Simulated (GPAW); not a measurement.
# Screening of a field by alpha-In2S3 ferroelectric layer monolayer, part 2 of 2

Aim: the dipole that a field along the normal induces in alpha-In2S3 ferroelectric layer monolayer.

GPAW 26.7.0; GPAW, PAW setups; layer in a repeated cell with vacuum, relaxation of atoms and in-plane cell (the session's first sound run).

So far. Step 8 (Field on): The dipole is now -0.0496 e Å, against -0.11 in the run without a field.

## Step 9: In a field

Contents of run.py:

```python
import json
import numpy as np
from ase import Atoms
from gpaw import GPAW, PW
from gpaw.external import ConstantElectricField

slab = Atoms(
    ['S', 'In', 'S', 'In', 'S'],
    positions=[
        [0.00000, 0.00000, 7.00000],
        [-0.00000, 2.26430, 8.14287],
        [-0.00000, 2.26430, 10.55249],
        [1.96095, 1.13215, 12.17722],
        [0.00000, 0.00000, 13.38311]],
    cell=[[3.92189, 0.0, 0.0], [-1.96095, 3.39646, 0.0], [0.0, 0.0, 20.3831]],
    pbc=[True, True, False])

slab.calc = GPAW(mode=PW(400), xc='PBE', kpts={'size': (9, 9, 1), 'gamma': True},
                 occupations={'name': 'fermi-dirac', 'width': 0.05}, nbands='160%',
                 convergence={'density': 1e-05}, maxiter=200,
                 poissonsolver={'dipolelayer': 'xy'},
                 external=ConstantElectricField(0.2, [0, 0, 1]),
                 symmetry={'tolerance': 1e-3}, txt='slab.txt')
result = {}
energy = slab.get_potential_energy()
fermi = slab.calc.get_fermi_level()
v = slab.calc.get_electrostatic_potential().mean((0, 1)) - fermi
n = slab.calc.get_pseudo_density().mean((0, 1))
L = slab.cell[2, 2]
z = np.arange(len(v)) * L / len(v)
low, high = slab.positions[:, 2].min(), slab.positions[:, 2].max()
below, above = np.interp([low - 4.8, high + 4.8], z, v)
slopes = [np.interp(x, z, np.gradient(v, z)) for x in (low - 4.8, high + 4.8)]
eps = np.array([[slab.calc.get_eigenvalues(k, s) for k in range(len(slab.calc.get_ibz_k_points()))]
                for s in range(slab.calc.get_number_of_spins())]) - fermi
top, bottom = eps[eps < 0].max(), eps[eps > 0].min()
dipole = slab.get_dipole_moment()[2]
print(f'energy {energy:.4f} eV, Fermi level {fermi:.4f} eV, dipole {dipole:.5f} e A')
print(f'potential 4.8 A off the faces, from the Fermi level: lower {below:.4f} eV, upper {above:.4f} eV')
print(f'slope of the potential there: lower {slopes[0]:.5f}, upper {slopes[1]:.5f} eV/A')
print(f'nearest levels on the mesh: {top:.4f} and {bottom:.4f} eV')
print('magnetic moment', round(slab.get_magnetic_moment(), 3))
result.update(energy=energy, fermi=fermi, dipole=dipole, below=below, above=above, slopes=slopes, edges=[top, bottom],
              z=z.tolist(), v=v.tolist(), n=n.tolist(), positions=slab.positions.tolist(),
              forces=slab.get_forces(apply_constraint=False).tolist(), moments=slab.get_magnetic_moments().tolist())
json.dump(result, open('result.json', 'w'))
```

On the command line:

```console
> OMP_NUM_THREADS=1 OPENBLAS_NUM_THREADS=1 python run.py
```

It took 2 min on 1 thread of Arm Neoverse V1, shared host; peak memory 0.37 GiB.

The dipole is now 0.00779 e Å, against -0.11 in the run without a field.

## Step 10: Field on

Edit run.py of step 9 so:

```diff
@@ -21,3 +21,3 @@
                  poissonsolver={'dipolelayer': 'xy'},
-                 external=ConstantElectricField(0.2, [0, 0, 1]),
+                 external=ConstantElectricField(0.3, [0, 0, 1]),
                  symmetry={'tolerance': 1e-3}, txt='slab.txt')
```

Run time: 2 min. Hardware: 1 thread; peak memory 0.37 GiB.

The electrostatic potential energy of an electron (without an applied field's), less the Fermi level, planar mean by z:

```csv
z (Å),"electrostatic potential energy of an electron (without an applied field's), less the Fermi level, planar mean (eV)"
0.0,5.69
0.5,6.13
1.0,6.13
1.5,6.13
2.0,6.13
2.5,6.13
3.0,6.13
3.5,6.13
4.0,6.13
4.5,6.11
5.0,6.05
5.5,5.75
6.0,4.39
6.5,-1.26
7.0,-12.1
7.5,-8.12
8.0,-12.9
8.5,-8.52
9.0,0.0266
9.5,2.79
10.0,-0.280
10.5,-10.0
11.0,-3.79
11.5,-3.24
12.0,-11.8
12.5,-10.2
13.0,-8.13
13.5,-10.7
14.0,0.251
14.5,4.16
15.0,5.03
15.5,5.20
16.0,5.24
16.5,5.25
17.0,5.25
17.5,5.25
18.0,5.25
18.5,5.25
19.0,5.25
19.5,5.25
20.0,5.28
```

The dipole is now 0.0653 e Å, against -0.11 in the run without a field.

## Step 11: The series

The members are put on one axis.

This step: induced dipole against applied field (GPAW 26.7.0).

Dipole along the normal against field:

```csv
field (V/Å),dipole along the normal (e·Å)
-0.200,-0.222
-0.100,-0.164
-0.050,-0.136
0.000,-0.107
0.050,-0.0783
0.100,-0.0496
0.200,0.00779
0.300,0.0653
```

## Step 12: A changed run

One more run, with changed settings.

This step: GPAW, PAW setups; slab in vacuum (GPAW 26.7.0).

Edit run.py of step 10 so:

```diff
@@ -4,3 +4,2 @@
 from gpaw import GPAW, PW
-from gpaw.external import ConstantElectricField
 
@@ -17,7 +16,6 @@
 
-slab.calc = GPAW(mode=PW(400), xc='PBE', kpts={'size': (9, 9, 1), 'gamma': True},
+slab.calc = GPAW(mode=PW(400), xc='pbe96', kpts={'size': (9, 9, 1), 'gamma': True},
                  occupations={'name': 'fermi-dirac', 'width': 0.05}, nbands='160%',
-                 convergence={'density': 1e-05}, maxiter=200,
+                 convergence={'density': 1e-05}, maxiter=50,
                  poissonsolver={'dipolelayer': 'xy'},
-                 external=ConstantElectricField(0.3, [0, 0, 1]),
                  symmetry={'tolerance': 1e-3}, txt='slab.txt')
```

The job ended after 0.86 s (1 thread; peak memory 0.1 GiB).

The input was rejected at the start.

The program's message: “NameError: Unknown functional: pbe96.”

The change that led to it: xc = "pbe96".

## Step 13: Summary of results

| Property | Result |
| --- | --- |
| work function, upper and lower face (Fermi level placed in the gap by the smearing) | 6.410 and 4.956 eV |
| ionisation energy from the upper face (highest filled level on the mesh) | 7.05 eV |
| electron affinity from the upper face (lowest empty Kohn-Sham level on the mesh) | 5.90 eV |
| dipole along the normal | -0.107 e Å |
| induced dipole per field | 0.574 e Å per V/Å |
| out-of-plane polarisability per area, α/(ε0 A) | 7.79 Å |

The field induces 0.574 e Å per V/Å, a polarisable thickness α/(ε0 A) of 7.79 Å beside 6.38 Å between the outermost nuclei. A perfect conductor would give the distance between its two image planes; a dielectric of thickness t gives t(1 - 1/ε). The two faces differ by 1.5 eV, the step that the slab's dipole makes (e p/(ε0 A) gives 1.5 eV), so the dipole layer is needed. The levels nearest the Fermi level on the mesh lie 1.15 eV apart, so the slab is gapped there: the smearing puts the Fermi level inside the gap, and from either face the ionisation energy is the work function plus 0.64 eV. Both are Kohn-Sham levels on the mesh, and semilocal gaps are too small, so the affinity tends to come out too large and the ionisation energy too small. The induced dipole is linear in the field over this range. The relaxation of atoms and cell ran in a fully periodic cell without the dipole layer, so the atoms of this polar layer felt a small spurious field. The layer's cell and atoms come from the relaxation; spin-orbit coupling and temperature are left out.

[Logs are printed without paths, hosts, clocks, repeated set-up lines and the standing remarks that a program may print on its own settings, such as how far it seeks lower states.]

[Hosts, paths, dates, database ids (printed as entryN), source tags and the programs' standing remarks are cut or masked in the printed files.]
